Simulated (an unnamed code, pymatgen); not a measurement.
# From a powder pattern to the unit cell

Radiation: Cu Kα1 X-rays, λ = 1.54056 Å. One phase. Its formula is ScMo. Its calculated density is 6.55 g/cm³.

Simulated with pymatgen: kinematic powder X-ray diffraction, neutral independent atoms without anomalous dispersion, Lorentz-polarisation factor of an unpolarised beam without monochromator; no thermal factor. Listed are lines of intensity 2 or more between 10° and 75°.

2θ in degrees (relative intensity): 18.328 (21), 35.462 (33), 37.147 (27), 40.202 (100), 52.295 (21), 63.672 (15), 66.872 (4.2), 69.025 (19)

Find the lattice, the cell and the symmetry.

A cell with hexagonal axes accounts for every line: 1/d² = 4(h² + hk + k²)/(3a²) + l²/c². Least squares over the listed lines gives 4/(3a²) = 0.156318 and 1/c² = 0.042748 Å⁻².

```
2θ (°)  1/d² obs  hkl  1/d² calc
18.328   0.04275  001    0.04275
35.462   0.15632  100    0.15632
37.147   0.17099  002    0.17099
40.202   0.19907  101    0.19907
52.295   0.32731  102    0.32731
63.672   0.46895  110    0.46895
66.872   0.51170  111    0.51170
69.025   0.54105  103    0.54105
```

Cell: a = 2.9206 Å, c = 4.8366 Å; volume 35.7 Å³.

In the true structure no condition holds for general hkl: the lattice is primitive. The space group sets no further condition on zones or rows. Absences alone leave P3, P-3, P312, P321, P3m1, P31m, P-31m, P-3m1, P6, P-6, P6/m, P622, P6mm, P-6m2, P-62m and P6/mmm; intensities must choose among them.

Z = ρV/(1.6605 M) = 6.55 × 35.7/(1.6605 × 140.90) = 1.00, so Z = 1.

The structure behind the pattern is ScMo in P-6m2 (no. 187):

| site | atom | x | y | z |
| --- | --- | --- | --- | --- |
| 1f | Mo | 2/3 | 1/3 | 1/2 |
| 1a | Sc | 0 | 0 | 0 |

A made-up structure: cell and coordinates come from a PBEsol relaxation of a made-up starting structure.

What the underlying runs cost (ScMo), all on 4 threads of Arm Neoverse V2, shared host:

| program | run | level | atoms | k-mesh | cutoff | wall time |
| --- | --- | --- | --- | --- | --- | --- |
| pymatgen | X-ray powder pattern | – | – | – | – | 1 s |
| unnamed code | cell relaxation | PBEsol | 2 | 10×10×6 | 420 eV | 4.5 s |

[Logs are printed without paths, hosts, clocks, repeated set-up lines and the standing remarks that a program may print on its own settings, such as how far it seeks lower states.]

[A formula made up here can match a known compound.]
